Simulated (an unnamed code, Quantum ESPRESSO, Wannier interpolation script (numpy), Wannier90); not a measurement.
# Berry curvature and Hall response of 1T MnS2 monolayer, part 2 of 3

Wanted: a Wannier model of 1T MnS2 monolayer with spin–orbit coupling, checked against the run, and its Hall response.

Quantum ESPRESSO and Wannier90; PBE with U = 4 eV on Mn, plane waves, spinors with spin–orbit coupling; Wannier interpolation.

So far. Step 4 (Self-consistent run): The run ends ferromagnetic, in the typed pattern.

### Step 8. Subspace and localisation

Level of this step: PBE+U plane-wave DFT on spinors with spin-orbit coupling, PseudoDojo norm-conserving fully relativistic potentials; Wannier functions (Wannier90).

Wannier90 first disentangles the subspace, then fixes the gauge.

w.win reads:

```
num_wann = 28
num_bands = 94
exclude_bands = 1-8
dis_win_max = 19.73
dis_froz_max = 1.86
dis_num_iter = 200
dis_conv_tol = 1e-7
dis_mix_ratio = 0.8
num_iter = 200
conv_tol = 1e-6
conv_window = 4
num_print_cycles = 50
guiding_centres = true
spinors = true
spn_formatted = true
write_u_matrices = true
begin projections
f=0.000000,0.000000,0.500000:s;d
f=0.333333,0.666667,0.582912:s;p
f=0.666667,0.333333,0.417088:s;p
end projections
begin unit_cell_cart
ang
 3.49760050 0.00000000 0.00000000
 -1.74880025 3.02901089 -0.00000000
 0.00000000 -0.00000000 15.82000000
end unit_cell_cart
begin atoms_frac
Mn 0.00000000 0.00000000 0.50000000
S 0.33333333 0.66666667 0.58291238
S 0.66666667 0.33333333 0.41708762
end atoms_frac
mp_grid = 5 5 1
begin kpoints
 0.0000000000 0.0000000000 0.0000000000
 0.0000000000 0.2000000000 0.0000000000
 0.0000000000 0.4000000000 0.0000000000
 ... (the rest of the uniform mesh)
end kpoints
```

Run with:

```console
> OMP_NUM_THREADS=1 mpirun -n 4 wannier90.x w > wannier90.out
```

Log:

```text
[excerpt: banners, tables of k-points and intermediate centres left out]
                                    SYSTEM
                                    ------
                              Lattice Vectors (Ang)
                    a_1     3.497600   0.000000   0.000000
                    a_2    -1.748800   3.029011  -0.000000
                    a_3     0.000000  -0.000000  15.820000
                   Unit Cell Volume:     167.60135  (Ang^3)
                        Reciprocal-Space Vectors (Ang^-1)
                    b_1     1.796427   1.037168   0.000000
                    b_2    -0.000000   2.074336   0.000000
                    b_3    -0.000000   0.000000   0.397167
 *----------------------------------------------------------------------------*
 |   Site       Fractional Coordinate          Cartesian Coordinate (Ang)     |
 +----------------------------------------------------------------------------+
 | mn   1   0.00000   0.00000   0.50000   |    0.00000   0.00000   7.91000    |
 | s    1   0.33333   0.66667   0.58291   |   -0.00000   2.01934   9.22167    |
 | s    2   0.66667   0.33333   0.41709   |    1.74880   1.00967   6.59833    |
 *----------------------------------------------------------------------------*
                                ------------
                                K-POINT GRID
                                ------------
             Grid size =  5 x  5 x  1      Total points =   25
 *---------------------------------- MAIN ------------------------------------*
 |  Number of Wannier Functions               :                28             |
 |  Number of Objective Wannier Functions     :                28             |
[... cut ...]
[... further iterations ...]
    100    -0.891E-03     0.0360872562       30.5262440179       2.76  <-- CONV
    150    -0.106E-02     0.0507610590       30.4910407841       3.13  <-- CONV
    200    -0.965E-03     0.0443391208       30.4438347031       3.49  <-- CONV
 Final State
  WF centre and spread    1  ( -0.000000,  0.000000, -7.909999 )     2.27924681
  WF centre and spread    2  (  0.000000,  0.000000, -7.909999 )     2.46777217
  WF centre and spread    3  ( -0.000000, -0.000000, -7.910000 )     0.56438074
  WF centre and spread    4  (  0.000000,  0.000000,  7.910000 )     0.93829744
  WF centre and spread    5  (  0.000000,  0.000000, -7.910000 )     0.57455901
  WF centre and spread    6  ( -0.000000, -0.000000, -7.910000 )     0.76762639
  WF centre and spread    7  ( -0.000000, -0.000000, -7.910000 )     0.57205525
  WF centre and spread    8  (  0.000000,  0.000000,  7.910000 )     0.76873707
  WF centre and spread    9  ( -0.000000,  0.000000, -7.910000 )     0.57563049
  WF centre and spread   10  (  0.000000,  0.000000, -7.910000 )     0.98863688
  WF centre and spread   11  (  0.000000,  0.000000, -7.910000 )     0.57507663
  WF centre and spread   12  ( -0.000000,  0.000000,  7.910000 )     0.98819441
  WF centre and spread   13  ( -0.148261,  1.694628, -6.969515 )     1.18950894
  WF centre and spread   14  ( -0.036383,  2.050307, -6.120183 )     1.10768273
  WF centre and spread   15  ( -0.318700,  2.396926, -6.638706 )     1.18933446
  WF centre and spread   16  ( -0.277588,  2.358540, -6.836659 )     1.11817719
  WF centre and spread   17  (  0.455531,  2.188686, -6.763532 )     1.17751848
  WF centre and spread   18  (  0.461357,  2.086849, -6.765142 )     1.12114193
  WF centre and spread   19  (  0.011876,  1.803969, -6.179707 )     1.16839286
  WF centre and spread   20  ( -0.145795,  1.580518, -6.778169 )     1.12006337
  WF centre and spread   21  (  1.897047,  1.334414,  6.969496 )     1.18950588
  WF centre and spread   22  (  1.785187,  0.978703,  6.120185 )     1.10766836
  WF centre and spread   23  (  2.067514,  0.632095,  6.638735 )     1.18933230
  WF centre and spread   24  (  2.026385,  0.670469,  6.836661 )     1.11817761
  WF centre and spread   25  (  1.293274,  0.840318,  6.763538 )     1.17751867
  WF centre and spread   26  (  1.287441,  0.942165,  6.765138 )     1.12114261
  WF centre and spread   27  (  1.736921,  1.225010,  6.179690 )     1.16839164
  WF centre and spread   28  (  1.894597,  1.448492,  6.778170 )     1.12006442
  Sum of centres and spreads ( 13.990402, 24.232088,-47.459997 )    30.44383473
         Spreads (Ang^2)       Omega I      =    25.860620496
        ================       Omega D      =     0.011244749
                               Omega OD     =     4.571969458
    Final Spread (Ang^2)       Omega Total  =    30.443834703
 Writing checkpoint file w.chk... done
 *---------------------------------------------------------------------------*
 |                               PLOTTING                                    |
 *---------------------------------------------------------------------------*
 *===========================================================================*
 *===========================================================================*
 All done: wannier90 exiting
```

Read from the output:

```yaml
gauge_invariant_spread: 25.86 Å²
diagonal_spread: 0.01124 Å²
off_diagonal_spread: 4.572 Å²
total_spread: 30.44 Å²
```

### Step 9. Check of the interpolation

Before any sum the model is held against the path.

w.win reads:

```
(the same file with)
geninterp = true
```

Run with:

```console
> OMP_NUM_THREADS=1 postw90.x w > geninterp.out
```

Log:

```text
[excerpt: banners, tables of k-points and intermediate centres left out]
                                    SYSTEM
                                    ------
                              Lattice Vectors (Ang)
                    a_1     3.497600   0.000000   0.000000
                    a_2    -1.748800   3.029011  -0.000000
                    a_3     0.000000  -0.000000  15.820000
                   Unit Cell Volume:     167.60135  (Ang^3)
                        Reciprocal-Space Vectors (Ang^-1)
                    b_1     1.796427   1.037168   0.000000
                    b_2    -0.000000   2.074336   0.000000
                    b_3    -0.000000   0.000000   0.397167
 *----------------------------------------------------------------------------*
 |   Site       Fractional Coordinate          Cartesian Coordinate (Ang)     |
 +----------------------------------------------------------------------------+
 | mn   1   0.00000   0.00000   0.50000   |    0.00000   0.00000   7.91000    |
 | s    1   0.33333   0.66667   0.58291   |   -0.00000   2.01934   9.22167    |
 | s    2   0.66667   0.33333   0.41709   |    1.74880   1.00967   6.59833    |
 *----------------------------------------------------------------------------*
 *-------------------------------- POSTW90 -----------------------------------*
 |  Number of Wannier Functions               :                28             |
 |  Number of electrons per state             :                 1             |
 |  Scissor shift applied to conduction bands :             0.000             |
 |  Number of valence bands                   :       not defined             |
 |  Fermi energy (eV)                         :             0.000             |
 |  Output verbosity (1=low, 5=high)          :                 1             |
[... cut ...]
 *----------------------------------------------------------------------------*
 *----------------------------------------------------------------------------*
 *------------------------Generic Band Interpolation--------------------------*
 |  Compute Properties at given k-points      :                 T             |
 |  Calculate band gradients                  :                 F             |
 |  Write data into a single file             :                 T             |
 *----------------------------------------------------------------------------*
 *---------------------------------- K-MESH ----------------------------------*
 +----------------------------------------------------------------------------+
 |                    Distance to Nearest-Neighbour Shells                    |
 |                    ------------------------------------                    |
 |          Shell             Distance (Ang^-1)          Multiplicity         |
 |          -----             -----------------          ------------         |
 +----------------------------------------------------------------------------+
 | The b-vectors are chosen automatically                                     |
 | The following shells are used:                       1,  2                 |
 +----------------------------------------------------------------------------+
 |                        Shell   # Nearest-Neighbours                        |
 |                        -----   --------------------                        |
 |                          1               2                                 |
 |                          2               6                                 |
 +----------------------------------------------------------------------------+
 | Completeness relation is fully satisfied [Eq. (B1), PRB 56, 12847 (1997)]  |
 +----------------------------------------------------------------------------+
 |                  b_k Vectors (Ang^-1) and Weights (Ang^2)                  |
 |                  ----------------------------------------                  |
 |            No.         b_k(x)      b_k(y)      b_k(z)        w_b           |
 |            ---        --------------------------------     --------        |
 +----------------------------------------------------------------------------+
 |                           b_k Directions (Ang^-1)                          |
 |                           -----------------------                          |
 |            No.           x           y           z                         |
 |            ---        --------------------------------                     |
 +----------------------------------------------------------------------------+
 Reading restart information from file w.chk :
 written on   at 21:17:06 ... done
 *---------------------------------------------------------------------------*
 |                      Generic Band Interpolation routines                  |
 *---------------------------------------------------------------------------*
 |                                All done.                                  |
 *---------------------------------------------------------------------------*
 *===========================================================================*
 *===========================================================================*
 All done: postw90 exiting
```

Wannier model against the run's bands. Electronic bands along the path, in eV, zero at the Fermi level; # counts the bands kept:

```
  point    #11    #12    #13    #14   #15   #16   #17   #18
      Γ  -0.59  -0.52  -0.16  -0.09  1.21  1.25  2.13  2.18
halfway  -1.44  -1.10  -0.95  -0.89  0.03  1.04  2.12  2.82
      M  -2.19  -2.12  -1.89  -1.76  0.67  1.00  1.94  2.70
halfway  -2.28  -2.17  -2.09  -1.83  0.37  0.63  2.39  2.60
      K  -2.56  -2.56  -2.13  -2.12  0.29  0.32  2.70  2.77
halfway  -1.95  -1.85  -1.15  -0.69  0.34  0.52  2.58  2.70
      Γ  -0.59  -0.52  -0.16  -0.09  1.21  1.25  2.13  2.18
```

The same for DFT:

```
point    #11    #12    #13    #14   #15   #16   #17   #18
    Γ  -0.59  -0.52  -0.16  -0.09  1.21  1.25  2.13  2.18
    M  -2.20  -2.13  -1.91  -1.77  0.67  1.00  1.94  2.72
    K  -2.55  -2.55  -2.14  -2.13  0.30  0.31  2.69  2.78
    Γ  -0.59  -0.52  -0.16  -0.09  1.21  1.25  2.13  2.18
```

Read from the output:

```yaml
miss_along_the_path_near_the_fermi_energy_r_m_s: 0.0109 eV
miss_along_the_path_near_the_fermi_energy_largest: 0.0451 eV
```

### Step 10. Hall conductivity by postw90

postw90 sums the same curvature point by point at zero temperature, here on a coarse mesh as a check of size and sign.

w.win reads:

```
(the same file with)
berry = true
berry_task = ahc
berry_kmesh = 50 50 1
berry_curv_adpt_kmesh = 3
berry_curv_adpt_kmesh_thresh = 200
fermi_energy_min = -2.2257
fermi_energy_max = -0.2257
fermi_energy_step = 0.1
```

Run with:

```console
> OMP_NUM_THREADS=1 mpirun -n 4 postw90.x w > ahc.out
```

Log:

```text
[excerpt: banners, tables of k-points and intermediate centres left out]
                                    SYSTEM
                                    ------
                              Lattice Vectors (Ang)
                    a_1     3.497600   0.000000   0.000000
                    a_2    -1.748800   3.029011  -0.000000
                    a_3     0.000000  -0.000000  15.820000
                   Unit Cell Volume:     167.60135  (Ang^3)
                        Reciprocal-Space Vectors (Ang^-1)
                    b_1     1.796427   1.037168   0.000000
                    b_2    -0.000000   2.074336   0.000000
                    b_3    -0.000000   0.000000   0.397167
 *----------------------------------------------------------------------------*
 |   Site       Fractional Coordinate          Cartesian Coordinate (Ang)     |
 +----------------------------------------------------------------------------+
 | mn   1   0.00000   0.00000   0.50000   |    0.00000   0.00000   7.91000    |
 | s    1   0.33333   0.66667   0.58291   |   -0.00000   2.01934   9.22167    |
 | s    2   0.66667   0.33333   0.41709   |    1.74880   1.00967   6.59833    |
 *----------------------------------------------------------------------------*
 *-------------------------------- POSTW90 -----------------------------------*
 |  Number of Wannier Functions               :                28             |
 |  Number of electrons per state             :                 1             |
 |  Scissor shift applied to conduction bands :             0.000             |
 |  Number of valence bands                   :       not defined             |
 |  Fermi energy     :      21 steps from   -2.226 to   -0.226 eV             |
 |  Output verbosity (1=low, 5=high)          :                 1             |
[... cut ...]
 ==========     0.0081     0.0376   -14.2054
 Fermi energy (ev):   -1.2257
  Points triggering refinement:    0( 0.00%)
 AHC (S/cm)       x          y          z
 ==========    -0.0504     0.0412    -4.4285
 Fermi energy (ev):   -1.1257
  Points triggering refinement:    0( 0.00%)
 AHC (S/cm)       x          y          z
 ==========    -0.0308     0.0844    -8.6580
 Fermi energy (ev):   -1.0257
  Points triggering refinement:    0( 0.00%)
 AHC (S/cm)       x          y          z
 ==========     0.0360    -0.0125   -17.1550
 Fermi energy (ev):   -0.9257
  Points triggering refinement:    2( 0.08%)
 AHC (S/cm)       x          y          z
 ==========    -0.2347     0.7940  -179.6054
 Fermi energy (ev):   -0.8257
  Points triggering refinement:    0( 0.00%)
 AHC (S/cm)       x          y          z
 ==========    -0.3459     0.1368   -62.7625
 Fermi energy (ev):   -0.7257
  Points triggering refinement:    0( 0.00%)
 AHC (S/cm)       x          y          z
 ==========     1.3380    -0.7820  -111.9704
 Fermi energy (ev):   -0.6257
  Points triggering refinement:    0( 0.00%)
 AHC (S/cm)       x          y          z
 ==========     0.1615     0.0408    43.5852
 Fermi energy (ev):   -0.5257
  Points triggering refinement:    4( 0.16%)
 AHC (S/cm)       x          y          z
 ==========    -0.0422     0.2130   112.0571
 Fermi energy (ev):   -0.4257
  Points triggering refinement:    0( 0.00%)
 AHC (S/cm)       x          y          z
 ==========     0.0719     0.1547    -7.7900
 Fermi energy (ev):   -0.3257
  Points triggering refinement:    0( 0.00%)
 AHC (S/cm)       x          y          z
 ==========     0.0731     0.0695   -23.9474
 Fermi energy (ev):   -0.2257
  Points triggering refinement:    0( 0.00%)
 AHC (S/cm)       x          y          z
 ==========     0.0386     0.0251   -43.1910
 *===========================================================================*
 *===========================================================================*
 All done: postw90 exiting
```

(Part 2 of 3 ends here.)

[Logs and program files are shortened in this print: banners, set-up blocks, solver, clock and traceback lines can be left out without a mark of their own.]

[Logs are printed without paths, hosts, clocks, repeated set-up lines and the standing remarks that a program may print on its own settings, such as how far it seeks lower states.]

[Hosts, paths, dates, database ids (printed as entryN), source tags and the programs' standing remarks are cut or masked in the printed files.]

[Where a cell is said to come from a database of computed structures, the database is the Materials Project.]

[Lattice constants of own cells that a recipe calls measured were typed without a cited source.]

[This study's Quantum ESPRESSO runs used version 7.5.]
